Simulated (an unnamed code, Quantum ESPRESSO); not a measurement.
# Thickness dependence of 1T-CdCl2, part 4 of 7

Wanted: polarisability and band edges of 1T-CdCl2, layer by layer.

Quantum ESPRESSO 7.5; plane-wave DFT, LDA, GBRV ultrasoft pseudopotentials; geometry by the unnamed code with PAW datasets.

So far. Step 6 (Electrostatic potential, 1 layer): The slope in the vacuum is 0.100 eV/Å for an applied 0.10 V/Å, as it should be. Step 7 (Bands along a path, 1 layer: no field): Along this path the valence top lies at Γ and the conduction bottom at Γ. The valence levels at Γ and M lie only 0.04 eV apart, so strain, functional or spin-orbit coupling can change their order.

### Step 9. Geometry from the unnamed code, 2 layers

Level of this step: plane-wave DFT, PBE-D3(BJ), unnamed-code PAW (unnamed code).

System of this step: 1T-CdCl2, 2 layers, AA stacking. The cell holds 6 atoms: 4 Cl and 2 Cd. Cell: a = 3.910 Å, b = 3.910 Å, c = 23.878 Å, α = 90.0°, β = 90.0°, γ = 120.0°. It derives from CdCl2. Vacuum lies along c.

input.yaml reads:

```yaml
crystal:
  lattice:
    - [3.91, 0.0, 0.0]
    - [-1.955, 3.3861593288, 0.0]
    - [0.0, 0.0, 23.877708764]
  atoms:
    - { symbol: Cl, position: [0.6666666667, 0.3333333333, 0.3559805542] }
    - { symbol: Cd, position: [0.0, 0.0, 0.3934392233] }
    - { symbol: Cl, position: [0.3333333333, 0.6666666667, 0.4308978924] }
    - { symbol: Cl, position: [0.6666666667, 0.3333333333, 0.5691021076] }
    - { symbol: Cd, position: [0.0, 0.0, 0.6065607767] }
    - { symbol: Cl, position: [0.3333333333, 0.6666666667, 0.6440194458] }
kpoints:
  mp_grid: { grid: [6, 6, 1] }
hamiltonian:
  xc: pbe
  dispersion: d3bj
scf:
  occupations: { method: fermi_dirac, width: 0.05 }
  convergence: { dr2_threshold: 1.0e-08 }
efield:
  axis: 3
  dipole_correction: true
  ramp_position: 0.97
  ramp_width: 0.04
relax:
  f_tol: 0.01
  cell: { fix: [c, alpha, beta] }
output:
  write_potential: true
  write_density: true
  volumetric_format: npy
```

On the command line:

```console
$ dft run input.yaml --threads 4 --pin off --max-ram 8192MiB --backend cpu --events-out ev --progress --plain --runs-dir out
```

Numbers of over 12 decimals in the logs are rounded to 6 here.

The program printed:

```text
[...]
Crystal: 6 atoms, lattice volume = 316.138 Å³
Basis set: ecut = 420 eV, 6271 PW (Γ), exchange–correlation on 54×54×320 points (8 copies of the dense FFT grid, shifted against one another)
Bands: 41, of which v1, the nominal top of the filled ones, is band 34 counted from 1 (33 counted from 0)
Symmetry: 6 space group operations
k-points: 7 of 36 (time reversal used)
[...]
SCF iter   1: F=—  HF=-20830.894671 eV  |F-HF|=—  |Δ(HF+E_count)|=         —  Δρ=1.19e-3  dr2=5.54e-3  ethr=1.77e-3  p=0.000 e·Å  D=1.20e-4 V/Å  ΔV_dip=-0.00 eV  dr2_dipole=1.19e-8  V_vac-E_F(+/−)=5.03/5.04 eV  ⟨swp⟩=10.9  Hψ=1436  notcnv=0
[...]
SCF iter   8: F=-20830.897445 eV  HF=-20830.897445 eV  |F-HF|=4.98e-10  |Δ(HF+E_count)|=   1.39e-9  Δρ=3.41e-7  dr2=4.18e-10  ethr=1.47e-11  p=0.000 e·Å  D=4.23e-7 V/Å  ΔV_dip=-0.00 eV  dr2_dipole=1.76e-13  V_vac-E_F(+/−)=4.89/4.89 eV  ⟨swp⟩=9.0  Hψ=1941  notcnv=0
SCF 1 converged in 8 iterations: F = -20830.897445 eV  dr2 = 4.18e-10
[...]
relax step   1: F+E_penalty+E_count = -20830.89744522 eV  Δ(F+E_penalty+E_count) = +0.000e0 eV  max|allowed force component| = 3.966e0 eV/Å  Δτ_max = 0.0000 Å  P = +9.779 GPa  Ω = 316.138 Å³  fix = [c, alpha, beta]  reactions: c +6.913 GPa  (8 SCF iters, accepted)
Crystal: 6 atoms, lattice volume = 328.027 Å³
Basis set: ecut = 420 eV, 6499 PW (Γ), exchange–correlation on 54×54×320 points (8 copies of the dense FFT grid, shifted against one another)
[...]
SCF iter   8: F=-20833.615939 eV  HF=-20833.615939 eV  |F-HF|=3.67e-10  |Δ(HF+E_count)|=   1.74e-8  Δρ=6.47e-7  dr2=1.19e-9  ethr=1.47e-11  p=-0.000 e·Å  D=-2.65e-7 V/Å  ΔV_dip=0.00 eV  dr2_dipole=6.70e-15  V_vac-E_F(+/−)=5.54/5.54 eV  ⟨swp⟩=8.0  Hψ=1697  notcnv=0
SCF 2 converged in 8 iterations: F = -20833.615939 eV  dr2 = 1.19e-9
relax step   2: F+E_penalty+E_count = -20833.61593867 eV  Δ(F+E_penalty+E_count) = -2.718e0 eV  max|allowed force component| = 1.860e0 eV/Å  Δτ_max = 0.1949 Å  P = +3.688 GPa  Ω = 328.027 Å³  energy of the carried Pulay correction = -1.063e-3 eV  fix = [c, alpha, beta]  reactions: c +3.899 GPa  (8 SCF iters, accepted)
Crystal: 6 atoms, lattice volume = 325.059 Å³
Basis set: ecut = 420 eV, 6439 PW (Γ), exchange–correlation on 54×54×320 points (8 copies of the dense FFT grid, shifted against one another)
[...]
SCF iter   8: F=-20834.476771 eV  HF=-20834.476771 eV  |F-HF|=1.90e-9  |Δ(HF+E_count)|=   2.41e-8  Δρ=6.89e-7  dr2=1.39e-9  ethr=1.47e-11  p=0.000 e·Å  D=3.10e-8 V/Å  ΔV_dip=-0.00 eV  dr2_dipole=1.12e-14  V_vac-E_F(+/−)=5.86/5.86 eV  ⟨swp⟩=8.9  Hψ=1794  notcnv=0
SCF 3 converged in 8 iterations: F = -20834.476771 eV  dr2 = 1.39e-9
relax step   3: F+E_penalty+E_count = -20834.47677088 eV  Δ(F+E_penalty+E_count) = -8.608e-1 eV  max|allowed force component| = 6.839e-1 eV/Å  Δτ_max = 0.1947 Å  P = +1.123 GPa  Ω = 325.059 Å³  energy of the carried Pulay correction = -8.016e-4 eV  fix = [c, alpha, beta]  reactions: c +1.941 GPa  (8 SCF iters, accepted)
[...]
relax step   4: F+E_penalty+E_count = -20834.63964814 eV  Δ(F+E_penalty+E_count) = -1.629e-1 eV  max|allowed force component| = 1.814e-1 eV/Å  Δτ_max = 0.1945 Å  P = +0.146 GPa  Ω = 320.808 Å³  energy of the carried Pulay correction = -4.225e-4 eV  fix = [c, alpha, beta]  reactions: c +0.790 GPa  (8 SCF iters, accepted)
[...]
relax step   5: F+E_penalty+E_count = -20834.69366280 eV  Δ(F+E_penalty+E_count) = -5.401e-2 eV  max|allowed force component| = 5.746e-2 eV/Å  Δτ_max = 0.1940 Å  P = -0.166 GPa  Ω = 316.701 Å³  energy of the carried Pulay correction = -5.125e-5 eV  fix = [c, alpha, beta]  reactions: c +0.230 GPa  (8 SCF iters, accepted)
[...]
relax step   6: F+E_penalty+E_count = -20834.71095052 eV  Δ(F+E_penalty+E_count) = -1.729e-2 eV  max|allowed force component| = 1.099e-1 eV/Å  Δτ_max = 0.1446 Å  P = -0.203 GPa  Ω = 307.284 Å³  energy of the carried Pulay correction = +8.183e-4 eV  fix = [c, alpha, beta]  reactions: c -0.213 GPa  (8 SCF iters, accepted)
[...]
relax step   7: F+E_penalty+E_count = -20834.71487189 eV  Δ(F+E_penalty+E_count) = -3.921e-3 eV  max|allowed force component| = 6.969e-2 eV/Å  Δτ_max = 0.0817 Å  P = +0.155 GPa  Ω = 306.089 Å³  energy of the carried Pulay correction = +9.305e-4 eV  fix = [c, alpha, beta]  reactions: c +0.160 GPa  (8 SCF iters, accepted)
[...]
relax step   8: F+E_penalty+E_count = -20834.71632090 eV  Δ(F+E_penalty+E_count) = -1.449e-3 eV  max|allowed force component| = 1.249e-3 eV/Å  Δτ_max = 0.0179 Å  P = -0.003 GPa  Ω = 306.585 Å³  energy of the carried Pulay correction = +8.839e-4 eV  fix = [c, alpha, beta]  reactions: c -0.009 GPa  (6 SCF iters, accepted)
[...]
SCF iter   4: F=-20834.715560 eV  HF=-20834.715560 eV  |F-HF|=3.78e-10  |Δ(HF+E_count)|=   1.66e-8  Δρ=4.45e-7  dr2=1.90e-10  ethr=1.47e-11  p=0.000 e·Å  D=5.52e-8 V/Å  ΔV_dip=-0.00 eV  dr2_dipole=9.37e-15  V_vac-E_F(+/−)=6.03/6.03 eV  ⟨swp⟩=15.3  Hψ=1993  notcnv=0
SCF 9 converged in 4 iterations: F = -20834.715560 eV  dr2 = 1.90e-10
relax step   9: F+E_penalty+E_count = -20834.71555982 eV  Δ(F+E_penalty+E_count) = +7.611e-4 eV  max|allowed force component| = 1.160e-3 eV/Å  Δτ_max = 0.0000 Å  P = -0.004 GPa  Ω = 306.585 Å³  fix = [c, alpha, beta]  reactions: c -0.011 GPa  stress off target by 1.02e-3 GPa on what of the cell is left free  SCF on the basis re-selected at this cell (its energy is not comparable with the rows above)  (4 SCF iters)
basis re-selected at this cell: Δ(F+E_penalty+E_count) = +7.611e-4 eV, ΔP = -0.002 GPa vs the last step (what re-selecting the basis moved, of the pressure what is left beyond the Pulay correction that the steps carried, after the strain that the cell walked since its last selection, with what the two solves' SCF thresholds leave and, on support functions, any second-order correction that the steps lacked; it is no m [...]
SCF converged after 4 iterations
Free energy (F): -20834.715560 eV
[...]
Internal energy: -20834.715560 eV  (E = F + TS)
E sigma→0 (E₀):  -20834.715560 eV
Fermi energy:    -0.293443 eV
Dipole field:    D = -0.000000 V/Å  (p = -0.000000 e·Å, saw-weighted, corrected)
Work function:   Φ+ = 6.0291 eV   Φ− = 6.0291 eV
[...]
--- Forces (eV/Å), atoms counted from 1 ---
  atom   1  Cl     0.00000000    -0.00000000     0.00115996
  atom   2  Cd     0.00000000     0.00000000    -0.00017063
  atom   3  Cl     0.00000000     0.00000000     0.00094270
  atom   4  Cl    -0.00000000    -0.00000000    -0.00094258
  atom   5  Cd     0.00000000    -0.00000000     0.00017015
  atom   6  Cl    -0.00000000     0.00000000    -0.00115977
  max |Σ_I F_I| component: 1.64e-7 eV/Å
--- Stress (GPa, compression-positive) ---
       -0.001025       0.000000       0.000000
       -0.000000      -0.001025      -0.000000
        0.000000      -0.000000      -0.010829
  P = ⅓ Tr σ = -0.0043 GPa (-0.043 kbar)
--- Band table (eV; the first three rows and the last of 7) ---
  k-point 0: bands = [... 30 lower, -2.3013, -2.3013, -2.2465, -2.2465, 1.5158, 2.0228, 4.0061, 4.0768, ... 3 higher]
  k-point 1: bands = [... 30 lower, -2.7604, -2.4517, -2.3393, -2.2645, 2.2163, 2.4618, 4.7573, 4.8488, ... 3 higher]
  k-point 2: bands = [... 30 lower, -2.6498, -2.3871, -2.3833, -2.2786, 2.6066, 2.8332, 4.7679, 5.0285, ... 3 higher]
  k-point 6: bands = [... 30 lower, -2.7071, -2.7071, -2.4040, -2.4040, 2.9931, 3.1752, 6.1026, 6.1026, ... 3 higher]
--- Relaxed structure (8 steps of the walk, 8 accepted, 1 SCFs on fresh bases) ---
[...]
cell:  # Å, volume = 306.5848 Å³
    - [3.850469, 0, 0]
    - [-1.925235, 3.334604, 0]
    - [0, 0, 23.877708764]
  atoms:
    - { symbol: Cl, position: [0.666667, 0.333333, 0.315946] }
    - { symbol: Cd, position: [-2.1632726222521736e-18, -4.326545244504348e-18, 0.376860] }
    - { symbol: Cl, position: [0.333333, 0.666667, 0.437440] }
    - { symbol: Cl, position: [0.666667, 0.333333, 0.562560] }
    - { symbol: Cd, position: [2.163272506928075e-18, 4.32654501385615e-18, 0.623140] }
    - { symbol: Cl, position: [0.333333, 0.666667, 0.684054] }
```

Wall time 16 s (4 threads of Arm Neoverse V2, shared host); peak memory 0.61 GiB; 60 s of CPU time.

The steps of the relaxation:

```csv
step,energy less that of the first step (eV),largest force component (eV/Å),pressure (GPa),volume (Å³)
1,0.0000,3.9662,9.78,316.14
2,-2.7185,1.8600,3.69,328.03
3,-3.5793,0.6839,1.12,325.06
4,-3.7422,0.1814,0.15,320.81
5,-3.7962,0.0575,-0.17,316.70
6,-3.8135,0.1099,-0.20,307.28
7,-3.8174,0.0697,0.15,306.09
8,-3.8189,0.0012,0.00,306.58
9*,-3.8181,0.0012,0.00,306.58
```

Relaxation steps marked * repeat the geometry before them on a plane-wave basis chosen anew for their cell, so energy and pressure can jump there.

```csv
cell as run,before,after,change
a (Å),3.910,3.850,-1.5 %
b (Å),3.910,3.850,-1.5 %
```

The atoms that moved most (Å, along periodic axes as changes of fractional coordinates times the final cell, across vacuum about the mean position):

```csv
atom,dx,dy,dz,length
Cl6,0.000,0.000,0.956,0.956
Cl1,0.000,0.000,-0.956,0.956
Cd2,0.000,0.000,-0.396,0.396
Cd5,0.000,0.000,0.396,0.396
Cl3,0.000,0.000,0.156,0.156
Cl4,0.000,0.000,-0.156,0.156
```

Final coordinates:

```xyz
6
Lattice="3.8505 0.0000 0.0000 -1.9252 3.3346 0.0000 0.0000 0.0000 23.8777" Properties=species:S:1:pos:R:3
Cl    1.9252    1.1115    7.5441
Cd    0.0000    0.0000    8.9986
Cl    0.0000    2.2231   10.4451
Cl    1.9252    1.1115   13.4327
Cd    0.0000    0.0000   14.8792
Cl    0.0000    2.2231   16.3336
```

Read from the output:

```
free energy                                                      : -20834.7156 eV
Fermi energy                                                     : -0.2934 eV
gap by band count                                                : 3.762 eV
dipole along the normal                                          : -8.47e-8 e·Å
vacuum level at the upper face over a Fermi level inside the gap : 6.029 eV
vacuum level at the lower face over a Fermi level inside the gap : 6.029 eV
```

### Step 10. Self-consistent run, 2 layers: no field

Level of this step: plane-wave DFT, LDA, GBRV ultrasoft pseudopotentials (Quantum ESPRESSO 7.5).

n2.f0.in reads:

```
&control
  prefix = 'n2.f0'
  outdir = './out'
  pseudo_dir = './pseudo'
  calculation = 'scf'
  tprnfor = .true.
  tefield = .true.
  dipfield = .true.
/
&system
  ibrav = 0
  nat = 6
  ntyp = 2
  ecutwfc = 40
  ecutrho = 200
  occupations = 'smearing'
  smearing = 'fd'
  degauss = 0.004
  edir = 3
  emaxpos = 0.97
  eopreg = 0.04
  eamp = 0.0
  nbnd = 30
/
&electrons
  conv_thr = 1e-09
  mixing_beta = 0.4
  electron_maxstep = 120
  mixing_mode = 'plain'
/
ATOMIC_SPECIES
  Cl  35.4500  cl_lda_v1.4.uspp.F.UPF
  Cd  112.4140  cd_lda_v1.uspp.F.UPF
CELL_PARAMETERS angstrom
  3.85046911602034 -0.00000000000000 -0.00000000000000
  -1.92523455801017 3.33460407096103 -0.00000000000000
  -0.00000000000000 -0.00000000000000 23.87770876400000
ATOMIC_POSITIONS crystal
  Cl  0.666666666667 0.333333333333 0.315946177873
  Cd  -0.000000000000 -0.000000000000 0.376859891891
  Cl  0.333333333333 0.666666666667 0.437439589574
  Cl  0.666666666667 0.333333333333 0.562560410865
  Cd  0.000000000000 0.000000000000 0.623140107225
  Cl  0.333333333333 0.666666666667 0.684053822572
K_POINTS automatic
  6 6 1 0 0 0
```

On the command line:

```console
$ OMP_NUM_THREADS=1 mpirun -n 4 pw.x -nk 2 -in n2.f0.in > n2.f0.out
```

The program printed:

```text
[banner, memory and clock lines left out]
Program PWSCF v.7.5 starts
[...]
number of electrons       =        52.00
     number of Kohn-Sham states=           30
     kinetic-energy cutoff     =      40.0000  Ry
     charge density cutoff     =     200.0000  Ry
[...]
number of k points=    20  Fermi-Dirac smearing, width (Ry)=  0.0040
[...]
Dense  grid:    99023 G-vectors     FFT dimensions: (  36,  36, 216)
[...]
negative rho (up, down):  1.035E-01 0.000E+00
[...]
Starting wfcs are   34 randomized atomic wfcs
[...]
negative rho (up, down):  1.022E-01 0.000E+00
[...]
estimated scf accuracy    <       0.07469562 Ry
[...]
negative rho (up, down):  1.015E-01 0.000E+00
[...]
estimated scf accuracy    <       0.01165765 Ry
[...]
negative rho (up, down):  1.008E-01 0.000E+00
[...]
estimated scf accuracy    <       0.00291016 Ry
[...]
negative rho (up, down):  1.008E-01 0.000E+00
[...]
estimated scf accuracy    <       0.00024705 Ry
[...]
negative rho (up, down):  1.008E-01 0.000E+00
[...]
estimated scf accuracy    <       0.00003859 Ry
[...]
negative rho (up, down):  1.008E-01 0.000E+00
[...]
estimated scf accuracy    <       0.00000534 Ry
[...]
negative rho (up, down):  1.007E-01 0.000E+00
[...]
estimated scf accuracy    <       0.00000168 Ry
[...]
negative rho (up, down):  1.007E-01 0.000E+00
[...]
estimated scf accuracy    <       0.00000004 Ry
[...]
negative rho (up, down):  1.007E-01 0.000E+00
[...]
Total length         43.3174 bohr
[...]
estimated scf accuracy    <       0.00000006 Ry
[...]
negative rho (up, down):  1.007E-01 0.000E+00
[...]
Computed dipole along edir(3) :
        Dipole               -0.0000 Ry au,         -0.0000 Debye
        Dipole field         -0.0000 Ry au,
        Potential amp.        0.0000 Ry
        Total length         43.3174 bohr
[...]
the Fermi energy is    -1.3332 ev
!    total energy              =    -362.64024009 Ry
     estimated scf accuracy    <          5.2E-10 Ry
     smearing contrib. (-TS)   =      -0.00000000 Ry
     internal energy E=F+TS    =    -362.64024009 Ry
[...]
one-electron contribution =   -1746.74017324 Ry
     hartree contribution      =     895.40995357 Ry
     xc contribution           =    -115.47860869 Ry
     ewald contribution        =     604.16858827 Ry
     electric field correction =       0.00000000 Ry
     convergence has been achieved in  10 iterations
     negative rho (up, down):  1.007E-01 0.000E+00
[...]
Total force =     0.031646     Total SCF correction =     0.000065
[...]
```

Numbers from this step:

| Property | Result |
| --- | --- |
| free energy | -4933.9718 eV |
| Fermi energy | -1.333 eV |
| dipole along the normal | 0 e·Å |
| valence top, on the run's zero | -2.843 eV |
| conduction bottom, on the run's zero | 0.5923 eV |
| gap by band count | 3.435 eV |

### Step 11. Potential by pp.x, 2 layers

n2.f0.pot.in reads:

```
&inputpp
  prefix = 'n2.f0'
  outdir = './out'
  filplot = 'n2.f0.pot.dat'
  plot_num = 11
/
```

On the command line:

```console
$ OMP_NUM_THREADS=1 mpirun -n 4 pp.x -in n2.f0.pot.in > n2.f0.pot.out
```

Read from the output:

* slope of the potential above: 3.15e-5 eV/Å
* upper vacuum line continued to the top atoms, over the valence top: 8.133 eV
* slope of the potential below: -1.59e-5 eV/Å
* lower vacuum line continued to the bottom atoms, over the valence top: 8.133 eV
* vacuum level at the upper face over the valence top of the mesh: 8.133 eV
* vacuum level at the lower face over the valence top of the mesh: 8.133 eV

### Step 12. Ground state, 2 layers: field 0.1 V/Å

n2.f1.in is the input of step 10 with these lines changed:

```diff
@@ -1,3 +1,3 @@
 &control
-  prefix = 'n2.f0'
+  prefix = 'n2.f1'
   outdir = './out'
@@ -21,3 +21,3 @@
   eopreg = 0.04
-  eamp = 0.0
+  eamp = 0.00194469
   nbnd = 30
@@ -29,2 +29,3 @@
   mixing_mode = 'plain'
+  startingpot = 'file'
 /
```

On the command line:

```console
$ cp -r out/n2.f0.save out/n2.f1.save
$ OMP_NUM_THREADS=1 mpirun -n 4 pw.x -nk 2 -in n2.f1.in > n2.f1.out
```

The program printed:

```text
[banner, memory and clock lines left out]
Program PWSCF v.7.5 starts
[...]
number of electrons       =        52.00
     number of Kohn-Sham states=           30
     kinetic-energy cutoff     =      40.0000  Ry
     charge density cutoff     =     200.0000  Ry
[...]
number of k points=    20  Fermi-Dirac smearing, width (Ry)=  0.0040
[...]
Dense  grid:    99023 G-vectors     FFT dimensions: (  36,  36, 216)
[...]
The initial density is read from file :
[...]
negative rho (up, down):  1.007E-01 0.000E+00
[...]
Starting wfcs are   34 randomized atomic wfcs
[...]
negative rho (up, down):  1.008E-01 0.000E+00
[...]
estimated scf accuracy    <       0.00326719 Ry
[...]
negative rho (up, down):  1.008E-01 0.000E+00
[...]
estimated scf accuracy    <       0.00244165 Ry
[...]
negative rho (up, down):  1.008E-01 0.000E+00
[...]
estimated scf accuracy    <       0.00001730 Ry
[...]
negative rho (up, down):  1.008E-01 0.000E+00
[...]
estimated scf accuracy    <       0.00000170 Ry
[...]
negative rho (up, down):  1.008E-01 0.000E+00
[...]
estimated scf accuracy    <       0.00000010 Ry
[...]
negative rho (up, down):  1.008E-01 0.000E+00
[...]
estimated scf accuracy    <       0.00000003 Ry
[...]
negative rho (up, down):  1.007E-01 0.000E+00
[...]
estimated scf accuracy    <          6.8E-09 Ry
[...]
negative rho (up, down):  1.007E-01 0.000E+00
[...]
Computed dipole along edir(3) :
        Dipole                0.1081 Ry au,          0.2747 Debye
        Dipole field          0.0007 Ry au,
        E field amplitude [Ha a.u.]:  1.9447E-03
        Potential amp.        0.1116 Ry
        Total length         43.3174 bohr
[...]
the Fermi energy is    -1.3391 ev
!    total energy              =    -362.64045032 Ry
     estimated scf accuracy    <          5.3E-10 Ry
     smearing contrib. (-TS)   =      -0.00000000 Ry
     internal energy E=F+TS    =    -362.64045032 Ry
[...]
one-electron contribution =   -1746.73964384 Ry
     hartree contribution      =     895.40949737 Ry
     xc contribution           =    -115.47854274 Ry
     ewald contribution        =     604.16858827 Ry
     electric field correction =      -0.00034939 Ry
     convergence has been achieved in   8 iterations
     negative rho (up, down):  1.007E-01 0.000E+00
[...]
Total force =     0.031767     Total SCF correction =     0.000049
[...]
```

Read from the output:

| Property | Result |
| --- | --- |
| free energy | -4933.9747 eV |
| Fermi energy | -1.339 eV |
| dipole along the normal | 0.05719 e·Å |
| valence top, on the run's zero | -2.757 eV |
| conduction bottom, on the run's zero | 0.5917 eV |
| gap by band count | 3.348 eV |

### Step 13. Potential by pp.x, 2 layers

n2.f1.pot.in reads:

```
&inputpp
  prefix = 'n2.f1'
  outdir = './out'
  filplot = 'n2.f1.pot.dat'
  plot_num = 11
/
```

On the command line:

```console
$ OMP_NUM_THREADS=1 mpirun -n 4 pp.x -in n2.f1.pot.in > n2.f1.pot.out
```

Read from the output:

| Item | Value |
| --- | --- |
| slope of the potential above | 0.1000 eV/Å |
| upper vacuum line continued to the top atoms, over the valence top | 8.099 eV |
| slope of the potential below | 0.09998 eV/Å |
| lower vacuum line continued to the bottom atoms, over the valence top | 8.026 eV |

The slope in the vacuum is 0.100 eV/Å for an applied 0.10 V/Å, as it should be.

[end of part 4 of 7]

[Logs are printed without paths, hosts, clocks, repeated set-up lines and the standing remarks that a program may print on its own settings, such as how far it seeks lower states.]

[Hosts, paths, dates, database ids (printed as entryN), source tags and the programs' standing remarks are cut or masked in the printed files.]

[Maps of the electrostatic potential energy from the unnamed code leave out the sawtooth potential of an applied field or a dipole correction, so their vacuum need not be flat; planar profiles and work functions include it.]
